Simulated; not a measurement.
# λ, α²F and ρ(T) of ZnSiMo in the AlB2 type

Question: is the lattice of ZnSiMo in the AlB2 type stable, and if so, what are its coupling constant and resistivity?

Main program and level: unnamed code; DFT PBE, scalar-relativistic, plane waves, PAW.

The structure was built from a prototype and need not be the compound's stable phase.

## Step 1: Starting point

The structure is hexagonal, space group P-6m2 (No. 187). Conventional cell: a = 3.822 Å, b = 3.822 Å, c = 4.013 Å, α = 90.00°, β = 90.00°, γ = 120.00°. Nearest to Mo lie 6 Si at 2.98 Å and 6 Zn at 2.98 Å. Si has 3 Zn at 2.21 Å and 6 Mo at 2.98 Å nearest. Zn has 3 Si at 2.21 Å and 6 Mo at 2.98 Å nearest. Farther neighbours are not listed.

## Step 2: Rough relaxation

Large forces or a large pressure at the start call for a first relaxation with loose thresholds.

The input, input.yaml:

```yaml
crystal:
  lattice:
    - [3.82164, 0.0, 0.0]
    - [-1.91082, 3.30964, 0.0]
    - [0.0, 0.0, 4.01272]
  atoms:
    - { symbol: Mo, position: [0.0, 0.0, 0.0] }
    - { symbol: Si, position: [0.33333333, 0.66666667, 0.5] }
    - { symbol: Zn, position: [0.66666667, 0.33333333, 0.5] }
kpoints:
  mp_grid: { grid: [6, 6, 6] }
hamiltonian:
  xc: pbe
scf:
  occupations: { method: gaussian, width: 0.1 }
output:
  forces: true
  stress: true
  eigenvalues: true
relax:
  adjacent_minimum: "off"
  f_tol: 0.05
  max_steps: 80
  cell: { stress_tol: 0.5 }
```

Command:

```
$ dft run input.yaml --threads 4 --pin off --max-ram 10240MiB --backend cpu --events-out ev --progress --plain --runs-dir out
```

Numbers of over 12 decimals in the logs are rounded to 6 here.

Output:

```text
The last accepted step is kept in <dir> (removed where the run ends without a failure and the disk answers)
Engine: dft, aarch64-unknown-linux-gnu
Pseudopotentials: kind: paw
Pseudopotential: Mo, paw, valence charge 14, recommended cutoff 420 eV (normal), Mo.paw
Pseudopotential: Si, paw, valence charge 4, recommended cutoff 420 eV (normal), Si.paw
Pseudopotential: Zn, paw, valence charge 12, recommended cutoff 420 eV (normal), Zn.paw
Functional definition: PBE
  parameter kappa = 0.804
  parameter beta = 0.066725
  exchange = pbe_x(kappa = kappa, mu = beta*pi^2/3)
  correlation = pbe_c(beta = beta)
Crystal: 3 atoms, lattice volume = 50.754 Å³
Basis set: ecut = 420 eV, 985 PW (Γ), exchange–correlation on 54×54×54 points (8 copies of the dense FFT grid, shifted against one another)
Bands: 19, of which v1, the nominal top of the filled ones, is band 15 counted from 1 (14 counted from 0)
Symmetry: 12 space group operations
Space group: P-6m2 (ITA 187), of the structure as read, at distance tolerance 3.7e-5 Å
k-points: 28 of 216 (time reversal used)
Non-local potential: Mo, projectors of the file, l = 0: 3, l = 1: 2, l = 2: 2, l = 3: 1
Non-local potential: Si, projectors of the file, l = 0: 2, l = 1: 2, l = 2: 2
Non-local potential: Zn, projectors of the file, l = 0: 2, l = 1: 2, l = 2: 3, l = 3: 1
PAW form: soft (Blöchl's): semilocal exchange-correlation on the pseudo side does not see the compensation charge
PAW one-centre angular grid: Mo, 590 points (default); XC on 64 Gauss nodes
PAW one-centre angular grid: Si, 110 points (default); XC on 64 Gauss nodes
PAW one-centre angular grid: Zn, 590 points (default); XC on 64 Gauss nodes
Initial density: superposition of atomic densities (neutral atoms: chi_scale 0, normalization atom), corrected by the library's trained network
Initial wavefunctions: pseudopotential atomic-orbital guess
Functional: x = pbe(κ = 0.804, μ = 0.219515), c = pbe(β = 0.066725)
SCF iter   1: F=—  HF=-8908.644933 eV  |F-HF|=—  |Δ(HF+E_count)|=         —  Δρ=4.15e-3  dr2=9.84e-3  ethr=1.77e-3  ⟨swp⟩=5.0  Hψ=2524  notcnv=0
preconditioner: auto → Kerker (q_TF=auto, 2.499 Å⁻¹)  [metal: Δε(μ)=0.060 eV  Ē_g=7.526 eV  σ=0.100 eV  W_gap=0.32  n_scr=20 (ndim 8)  ℏωp=24.4 eV  f_vac=0.000  D(μ)=2.93/eV (n_scr^D=22)]
SCF iter   2: F=—  HF=-8908.644407 eV  |F-HF|=—  |Δ(HF+E_count)|=   5.26e-4  Δρ=1.61e-3  dr2=6.43e-4  ethr=3.28e-5  ⟨swp⟩=2.0  Hψ=951  notcnv=0
SCF iter   3: F=—  HF=-8908.644546 eV  |F-HF|=—  |Δ(HF+E_count)|=   1.39e-4  Δρ=1.10e-3  dr2=2.66e-4  ethr=2.14e-6  ⟨swp⟩=2.1  Hψ=836  notcnv=0
SCF iter   4: F=—  HF=-8908.644634 eV  |F-HF|=—  |Δ(HF+E_count)|=   8.77e-5  Δρ=3.96e-4  dr2=5.71e-5  ethr=8.86e-7  ⟨swp⟩=2.3  Hψ=807  notcnv=0
SCF iter   5: F=—  HF=-8908.644607 eV  |F-HF|=—  |Δ(HF+E_count)|=   2.66e-5  Δρ=9.25e-5  dr2=3.31e-6  ethr=1.90e-7  ⟨swp⟩=2.0  Hψ=782  notcnv=0
SCF iter   6: F=—  HF=-8908.644608 eV  |F-HF|=—  |Δ(HF+E_count)|=   1.61e-7  Δρ=3.52e-5  dr2=6.37e-7  ethr=1.10e-8  ⟨swp⟩=2.6  Hψ=832  notcnv=0
SCF iter   7: F=-8908.644608 eV  HF=-8908.644608 eV  |F-HF|=2.00e-8  |Δ(HF+E_count)|=   6.68e-8  Δρ=8.83e-6  dr2=4.17e-8  ethr=3.33e-10  ⟨swp⟩=2.8  Hψ=2095  notcnv=0
SCF 1 converged in 7 iterations: F = -8908.644608 eV  dr2 = 4.17e-8
  greatest PAW one-centre occupation: 0.998 electrons in one spin orbital (limit 2), on the Mo atom at site 0 (counted from 0), in its partial waves of l = 0
relax step   1: F+E_penalty+E_count = -8908.64460758 eV  Δ(F+E_penalty+E_count) = +0.000e0 eV  max|allowed force component| = 5.551e-17 eV/Å  Δτ_max = 0.0000 Å  P = -9.165 GPa  Ω = 50.754 Å³  (7 SCF iters, dr2 threshold 1.00e-7 eV, accepted)
Crystal: 3 atoms, lattice volume = 48.415 Å³
Basis set: ecut = 420 eV, 913 PW (Γ), exchange–correlation on 54×54×54 points (8 copies of the dense FFT grid, shifted against one another)
Initial density: handed on by an earlier stage of this run
Initial wavefunctions: those handed on with the density
iter 1 solved again at ethr=4.03e-5 eV; its pass at ethr=3.10e-3 eV (dr2=1.21e-2 eV) is discarded
SCF iter   1: F=—  HF=-8909.063432 eV  |F-HF|=—  |Δ(HF+E_count)|=         —  Δρ=5.84e-3  dr2=1.18e-2  ethr=4.03e-5  ⟨swp⟩=1.3  Hψ=3716  notcnv=0
preconditioner: auto → Kerker (q_TF=auto, 2.519 Å⁻¹)  [metal: Δε(μ)=0.055 eV  Ē_g=7.770 eV  σ=0.100 eV  W_gap=0.29  n_scr=20 (ndim 8)  ℏωp=25.0 eV  f_vac=0.000  D(μ)=2.27/eV (n_scr^D=20)]
SCF iter   2: F=—  HF=-8909.061315 eV  |F-HF|=—  |Δ(HF+E_count)|=   2.12e-3  Δρ=2.74e-3  dr2=2.07e-3  ethr=3.92e-5  ⟨swp⟩=2.6  Hψ=930  notcnv=0
SCF iter   3: F=—  HF=-8909.061203 eV  |F-HF|=—  |Δ(HF+E_count)|=   1.12e-4  Δρ=1.18e-3  dr2=5.40e-4  ethr=6.89e-6  ⟨swp⟩=2.0  Hψ=689  notcnv=0
SCF iter   4: F=—  HF=-8909.061109 eV  |F-HF|=—  |Δ(HF+E_count)|=   9.39e-5  Δρ=6.68e-4  dr2=1.09e-4  ethr=1.80e-6  ⟨swp⟩=2.2  Hψ=896  notcnv=0
SCF iter   5: F=—  HF=-8909.061077 eV  |F-HF|=—  |Δ(HF+E_count)|=   3.21e-5  Δρ=1.96e-4  dr2=1.12e-5  ethr=3.64e-7  ⟨swp⟩=2.1  Hψ=820  notcnv=0
SCF iter   6: F=—  HF=-8909.061078 eV  |F-HF|=—  |Δ(HF+E_count)|=   1.01e-6  Δρ=4.47e-5  dr2=6.84e-7  ethr=3.73e-8  ⟨swp⟩=2.6  Hψ=948  notcnv=0
SCF iter   7: F=-8909.061078 eV  HF=-8909.061078 eV  |F-HF|=4.09e-9  |Δ(HF+E_count)|=   1.09e-7  Δρ=1.21e-5  dr2=6.24e-8  ethr=1.00e-9  ⟨swp⟩=6.9  Hψ=2761  notcnv=0
SCF 2 converged in 7 iterations: F = -8909.061078 eV  dr2 = 6.24e-8
relax step   2: F+E_penalty+E_count = -8909.06107809 eV  Δ(F+E_penalty+E_count) = -4.165e-1 eV  max|allowed force component| = 3.577e-16 eV/Å  Δτ_max = 0.0000 Å  P = -6.680 GPa  Ω = 48.415 Å³  energy of the carried Pulay correction = +9.103e-4 eV  (7 SCF iters, dr2 threshold 3.00e-7 eV, accepted)
Crystal: 3 atoms, lattice volume = 46.596 Å³
Basis set: ecut = 420 eV, 901 PW (Γ), exchange–correlation on 54×54×54 points (8 copies of the dense FFT grid, shifted against one another)
iter 1 solved again at ethr=6.25e-5 eV; its pass at ethr=3.10e-3 eV (dr2=1.87e-2 eV) is discarded
SCF iter   1: F=—  HF=-8909.443664 eV  |F-HF|=—  |Δ(HF+E_count)|=         —  Δρ=7.48e-3  dr2=1.85e-2  ethr=6.25e-5  ⟨swp⟩=2.0  Hψ=4158  notcnv=0
preconditioner: auto → none  [metal: Δε(μ)=0.012 eV  Ē_g=7.954 eV  σ=0.100 eV  W_gap=0.07  n_scr=8 (ndim 8)  ℏωp=25.5 eV  f_vac=0.000  D(μ)=3.88/eV (n_scr^D=46)]
SCF iter   2: F=—  HF=-8909.440945 eV  |F-HF|=—  |Δ(HF+E_count)|=   2.72e-3  Δρ=2.41e-3  dr2=1.72e-3  ethr=6.16e-5  ⟨swp⟩=2.5  Hψ=952  notcnv=0
SCF iter   3: F=—  HF=-8909.440608 eV  |F-HF|=—  |Δ(HF+E_count)|=   3.37e-4  Δρ=1.24e-3  dr2=3.90e-4  ethr=5.73e-6  ⟨swp⟩=2.4  Hψ=952  notcnv=0
SCF iter   4: F=—  HF=-8909.440598 eV  |F-HF|=—  |Δ(HF+E_count)|=   1.01e-5  Δρ=4.16e-4  dr2=3.81e-5  ethr=1.30e-6  ⟨swp⟩=2.2  Hψ=780  notcnv=0
SCF iter   5: F=—  HF=-8909.440585 eV  |F-HF|=—  |Δ(HF+E_count)|=   1.28e-5  Δρ=8.44e-5  dr2=1.31e-6  ethr=1.27e-7  ⟨swp⟩=2.3  Hψ=936  notcnv=0
SCF iter   6: F=-8909.440586 eV  HF=-8909.440586 eV  |F-HF|=2.59e-8  |Δ(HF+E_count)|=   3.16e-7  Δρ=1.38e-5  dr2=4.47e-8  ethr=1.00e-9  ⟨swp⟩=8.3  Hψ=3167  notcnv=0
SCF 3 converged in 6 iterations: F = -8909.440586 eV  dr2 = 4.47e-8
relax step   3: F+E_penalty+E_count = -8909.44058563 eV  Δ(F+E_penalty+E_count) = -3.795e-1 eV  max|allowed force component| = 2.560e-16 eV/Å  Δτ_max = 0.0000 Å  P = -4.783 GPa  Ω = 46.596 Å³  energy of the carried Pulay correction = +1.643e-3 eV  (6 SCF iters, dr2 threshold 3.00e-7 eV, accepted)
[... from here on, the SCF cycles and remarks between the steps are left out ...]
relax step   4: F+E_penalty+E_count = -8909.79283841 eV  Δ(F+E_penalty+E_count) = -3.523e-1 eV  max|allowed force component| = 2.344e-16 eV/Å  Δτ_max = 0.0000 Å  P = -2.876 GPa  Ω = 44.918 Å³  energy of the carried Pulay correction = +2.344e-3 eV  (6 SCF iters, dr2 threshold 3.00e-7 eV, accepted)
relax step   5: F+E_penalty+E_count = -8910.05635807 eV  Δ(F+E_penalty+E_count) = -2.635e-1 eV  max|allowed force component| = 8.635e-17 eV/Å  Δτ_max = 0.0000 Å  P = -0.728 GPa  Ω = 43.479 Å³  energy of the carried Pulay correction = +2.961e-3 eV  (6 SCF iters, dr2 threshold 3.00e-7 eV, accepted)
relax step   6: F+E_penalty+E_count = -8910.28502772 eV  Δ(F+E_penalty+E_count) = -2.287e-1 eV  max|allowed force component| = 2.529e-16 eV/Å  Δτ_max = 0.0000 Å  P = +0.287 GPa  Ω = 42.460 Å³  energy of the carried Pulay correction = +3.403e-3 eV  (6 SCF iters, dr2 threshold 3.00e-7 eV, accepted)
relax step   7: F+E_penalty+E_count = -8910.49686681 eV  Δ(F+E_penalty+E_count) = -2.118e-1 eV  max|allowed force component| = 1.033e-16 eV/Å  Δτ_max = 0.0000 Å  P = +2.271 GPa  Ω = 41.447 Å³  energy of the carried Pulay correction = +3.851e-3 eV  (7 SCF iters, dr2 threshold 3.00e-7 eV, accepted)
relax step   8: F+E_penalty+E_count = -8910.59912026 eV  Δ(F+E_penalty+E_count) = -1.023e-1 eV  max|allowed force component| = 9.869e-17 eV/Å  Δτ_max = 0.0000 Å  P = +6.993 GPa  Ω = 40.459 Å³  energy of the carried Pulay correction = +4.297e-3 eV  (6 SCF iters, dr2 threshold 3.00e-7 eV, accepted)
relax step   9: F+E_penalty+E_count = -8910.56179396 eV  Δ(F+E_penalty+E_count) = +3.733e-2 eV  max|allowed force component| = 7.401e-17 eV/Å  Δτ_max = 0.0000 Å  P = -8.584 GPa  Ω = 44.409 Å³  energy of the carried Pulay correction = +2.461e-3 eV  (6 SCF iters, dr2 threshold 3.00e-7 eV, rejected (line search))
relax step  10: F+E_penalty+E_count = -8910.62987727 eV  Δ(F+E_penalty+E_count) = -3.076e-2 eV  max|allowed force component| = 4.626e-17 eV/Å  Δτ_max = 0.0000 Å  P = -0.684 GPa  Ω = 42.167 Å³  energy of the carried Pulay correction = +3.483e-3 eV  (7 SCF iters, accepted)
relax step  11: F+E_penalty+E_count = -8910.63047416 eV  Δ(F+E_penalty+E_count) = -5.969e-4 eV  max|allowed force component| = 8.172e-17 eV/Å  Δτ_max = 0.0000 Å  P = -0.055 GPa  Ω = 42.000 Å³  energy of the carried Pulay correction = +3.562e-3 eV  (6 SCF iters, dr2 threshold 3.00e-7 eV, accepted)
Basis set: ecut = 420 eV, 795 PW (Γ), exchange–correlation on 60×60×36 points (8 copies of the dense FFT grid, shifted against one another)
Initial wavefunctions: pseudopotential atomic-orbital guess (no wavefunctions were taken with the density)
iter 1 solved again at ethr=1.36e-7 eV; its pass at ethr=3.10e-3 eV (dr2=4.08e-5 eV) is discarded
SCF iter   1: F=—  HF=-8910.636538 eV  |F-HF|=—  |Δ(HF+E_count)|=         —  Δρ=1.55e-3  dr2=3.13e-5  ethr=1.36e-7  ⟨swp⟩=2.8  Hψ=3856  notcnv=0
preconditioner: auto → none  [metal: Δε(μ)=0.079 eV  Ē_g=8.269 eV  σ=0.100 eV  W_gap=0.42  n_scr=8 (ndim 8)  ℏωp=26.9 eV  f_vac=0.000  D(μ)=2.02/eV (n_scr^D=26)]
SCF iter   2: F=—  HF=-8910.637441 eV  |F-HF|=—  |Δ(HF+E_count)|=   9.03e-4  Δρ=8.17e-4  dr2=2.17e-5  ethr=1.04e-7  ⟨swp⟩=2.0  Hψ=787  notcnv=0
SCF iter   3: F=—  HF=-8910.637706 eV  |F-HF|=—  |Δ(HF+E_count)|=   2.65e-4  Δρ=3.18e-4  dr2=1.92e-6  ethr=7.24e-8  ⟨swp⟩=2.0  Hψ=712  notcnv=0
SCF iter   4: F=—  HF=-8910.637755 eV  |F-HF|=—  |Δ(HF+E_count)|=   4.92e-5  Δρ=1.84e-5  dr2=5.38e-8  ethr=6.41e-9  ⟨swp⟩=2.0  Hψ=839  notcnv=0
SCF iter   5: F=—  HF=-8910.637756 eV  |F-HF|=—  |Δ(HF+E_count)|=   1.16e-7  Δρ=5.89e-6  dr2=3.08e-9  ethr=1.79e-10  ⟨swp⟩=2.2  Hψ=711  notcnv=0
SCF iter   6: F=-8910.637756 eV  HF=-8910.637756 eV  |F-HF|=3.27e-11  |Δ(HF+E_count)|=   1.25e-8  Δρ=4.60e-7  dr2=5.08e-11  ethr=1.00e-11  ⟨swp⟩=4.0  Hψ=1777  notcnv=0
SCF 12 converged in 6 iterations: F = -8910.637756 eV  dr2 = 5.08e-11
relax step  12: F+E_penalty+E_count = -8910.63775555 eV  Δ(F+E_penalty+E_count) = -7.281e-3 eV  max|allowed force component| = 1.311e-16 eV/Å  Δτ_max = 0.0000 Å  P = +0.237 GPa  Ω = 42.000 Å³  stress off target by 3.48e-1 GPa  SCF on the basis re-selected at this cell (its energy is not comparable with the rows above)  (6 SCF iters)
basis re-selected at this cell: Δ(F+E_penalty+E_count) = -7.281e-3 eV, ΔP = +0.292 GPa vs the last step (what re-selecting the basis moved, of the pressure what is left beyond the Pulay correction that the steps carried, after the strain that the cell walked since its last selection, with what the two solves' SCF thresholds leave and, on support functions, any second-order correction that the steps lacked; it is no measure of the basis error at this ecutwfc). The dense FFT grid was sized anew with the basis: this SCF ran on 30×30×18 points, the steps before it on 27×27×27, so part of this shift can come from that change (see relax.cell in the input reference). [rest of the remark cut]
SCF converged after 6 iterations
Free energy (F): -8910.637756 eV
Harris-Foulkes:  -8910.637756 eV  (|F-HF|=3.27e-11)
Internal energy: -8910.627634 eV  (E = F + TS)
E sigma→0 (E₀):  -8910.632695 eV
Entropy (-TS):   -0.010122 eV (-3.374 meV/atom)
Fermi energy:    15.973160 eV
--- Per-component energies (eV) ---
  E_band       = 13.375805
  E_kinetic    = 617.321596
  E_local      = -2623.211651  (includes V_loc(G=0)·N_el)
  E_nonlocal   = 777.043652
  E_hartree    = 1054.416282
  E_xc         = -378.892286
  E_vxc        = -331.878752  (∫ρ·V_xc dr)
  E_paw        = -5536.945864  (= ΣΔE_a)
  E_vpaw       = -534.731553  (= ΣTr[D̂ρ^β])
  E_aug_tail   = -0.000329  (compensation charges beyond the density's cutoff)
  E_ewald      = -2820.359033
  E_smearing   = -0.010122  (= −TS)
  E_closure    = -0.000000  (closes the sum)
  Σ components = -8910.637756   (vs F -8910.637756, Δ=0.00e0)
--- Forces (eV/Å), atoms counted from 1 ---
  atom   1  Mo    -0.00000000    -0.00000000     0.00000000
  atom   2  Si    -0.00000000    -0.00000000     0.00000000
  atom   3  Zn    -0.00000000    -0.00000000     0.00000000
  max |Σ_I F_I| component: 2.73e-16 eV/Å
--- Stress (GPa, compression-positive) ---
        0.348272      -0.000000      -0.000000
        0.000000       0.348272      -0.000000
       -0.000000      -0.000000       0.013555
  P = ⅓ Tr σ = 0.2367 GPa (2.367 kbar)
--- Band table (eV; the first three rows and the last of 28) ---
  k-point 0: bands = [... 11 lower, 11.2423, 12.1072, 14.1953, 17.0940, 17.0940, 17.6383, 17.6383, 20.2974]
  k-point 1: bands = [... 11 lower, 11.8220, 13.1204, 14.6721, 15.0036, 15.0036, 19.0587, 19.6199, 19.6199]
  k-point 2: bands = [... 11 lower, 13.1734, 13.1734, 13.4502, 13.4502, 16.0320, 18.3666, 18.4624, 18.4624]
  k-point 27: bands = [... 11 lower, 11.1948, 13.4385, 13.8182, 15.9101, 16.3716, 16.9084, 17.2807, 17.9424]
--- Relaxed structure (11 steps of the walk, 10 accepted, 1 SCFs on fresh bases) ---
  F+E_penalty+E_count = -8910.63775555 eV   max|allowed force component| = 1.311e-16 eV/Å   (the final SCF, on the basis selected at the relaxed cell)
  cell:  # Å, volume = 42.0003 Å³
    - [4.281569, 0, 0.0]
    - [-2.140784, 3.707947, 0.0]
    - [0.0, 0.0, 2.645551]
  atoms:
    - { symbol: Mo, position: [0, 0, 0.0] }
    - { symbol: Si, position: [0.333333, 0.666667, 0.500000] }
    - { symbol: Zn, position: [0.666667, 0.333333, 0.500000] }
```

The job ended after 12 s (4 threads of Arm Neoverse V2, shared host; peak memory 0.39 GiB; 44 s of CPU time).

The steps of the relaxation:

| step | energy less that of the first step (eV) | largest force component (eV/Å) | pressure (GPa) | volume (Å³) |
| --- | --- | --- | --- | --- |
| 1 | 0.0000 | 0.0000 | -9.17 | 50.75 |
| 2 | -0.4165 | 0.0000 | -6.68 | 48.41 |
| 3 | -0.7960 | 0.0000 | -4.78 | 46.60 |
| 4 | -1.1482 | 0.0000 | -2.88 | 44.92 |
| 5 | -1.4117 | 0.0000 | -0.73 | 43.48 |
| 6 | -1.6404 | 0.0000 | 0.29 | 42.46 |
| 7 | -1.8523 | 0.0000 | 2.27 | 41.45 |
| 8 | -1.9545 | 0.0000 | 6.99 | 40.46 |
| 9 | -1.9172 | 0.0000 | -8.58 | 44.41 |
| 10 | -1.9853 | 0.0000 | -0.68 | 42.17 |
| 11 | -1.9859 | 0.0000 | -0.06 | 42.00 |
| 12* | -1.9931 | 0.0000 | 0.24 | 42.00 |

Relaxation steps marked * repeat the geometry before them on a plane-wave basis chosen anew for their cell, so energy and pressure can jump there. Relaxation step 9 was tried and not accepted.

The run keeps the 12 symmetry operations that it works with, so distortions that break them were not tested.

| cell as run | before | after | change |
| --- | --- | --- | --- |
| a (Å) | 3.822 | 4.282 | +12.0 % |
| b (Å) | 3.822 | 4.282 | +12.0 % |
| c (Å) | 4.013 | 2.646 | -34.1 % |
| volume (Å³/atom) | 16.92 | 14.00 | -17.2 % |

The relaxed structure:

```
Mo Si Zn
1.0
     4.28157    0.00000    0.00000
    -2.14078    3.70795    0.00000
     0.00000    0.00000    2.64555
Mo Si Zn
1 1 1
Direct
  0.00000 0.00000 0.00000
  0.33333 0.66667 0.50000
  0.66667 0.33333 0.50000
```

Numbers from this step:

* pressure: 0.2367 GPa
* volume per atom: 14.00 Å³
* metallic on mesh: yes
* gap on the k-mesh: 0 eV

The largest force is now zero by symmetry and the largest stress component 0.35 GPa.

## Step 3: Relaxing cell and atoms

Lattice constant and positions set the bands and the force constants, so the cell is relaxed first.

input.yaml, the sections that differ from step 2:

```yaml
crystal:
  lattice:
    - [4.2815687358, 0.0, 0.0]
    - [-2.1407843679, 3.7079472932, 0.0]
    - [0.0, 0.0, 2.6455509893]
  atoms:
    - { symbol: Mo, position: [0.0, 0.0, 0.0] }
    - { symbol: Si, position: [0.3333333333, 0.6666666667, 0.5] }
    - { symbol: Zn, position: [0.6666666667, 0.3333333333, 0.5] }
kpoints:
  mp_grid: { grid: [9, 9, 12] }
relax:
  adjacent_minimum: "off"
  f_tol: 0.005
  max_steps: 80
  cell: { stress_tol: 0.05 }
# hamiltonian, scf, output: as in step 2
```

Output:

```text
[the first part of the log is left out]
  E_vxc        = -331.836539  (∫ρ·V_xc dr)
  E_paw        = -5536.926618  (= ΣΔE_a)
  E_vpaw       = -534.694225  (= ΣTr[D̂ρ^β])
  E_aug_tail   = -0.000327  (compensation charges beyond the density's cutoff)
  E_ewald      = -2818.847883
  E_smearing   = -0.008962  (= −TS)
  E_closure    = -0.000000  (closes the sum)
  Σ components = -8910.656350   (vs F -8910.656350, Δ=0.00e0)
[...]
--- Stress (GPa, compression-positive) ---
        0.000861       0.000000       0.000000
        0.000000       0.000861       0.000000
        0.000000       0.000000       0.000125
  P = ⅓ Tr σ = 0.0006 GPa (0.006 kbar)
--- Band table (eV; the first three rows and the last of 84) ---
[...]
--- Relaxed structure (4 steps of the walk, 4 accepted, 1 SCFs on fresh bases) ---
[...]
cell:  # Å, volume = 42.0602 Å³
    - [4.285149, 0, 0.0]
    - [-2.142574, 3.711048, 0.0]
    - [0.0, 0.0, 2.644900]
  atoms:
    - { symbol: Mo, position: [0, 0, 0.0] }
    - { symbol: Si, position: [0.333333, 0.666667, 0.500000] }
    - { symbol: Zn, position: [0.666667, 0.333333, 0.500000] }
```

Run time: 10 s. Hardware: 4 threads; peak memory 0.44 GiB.

Little changed from the start: no atom moved by 0.005 Å and no cell edge by 0.1 %.

Numbers from this step:

| Property | Result |
| --- | --- |
| pressure | 6.16e-4 GPa |
| volume per atom | 14.02 Å³ |

The largest force is now zero by symmetry and the largest stress component 8.6e-4 GPa.

(Continued in part 2 of 4.)

[Logs are printed without paths, hosts, clocks, repeated set-up lines and the standing remarks that a program may print on its own settings, such as how far it seeks lower states.]

[Hosts, paths, dates, database ids (printed as entryN), source tags and the programs' standing remarks are cut or masked in the printed files.]
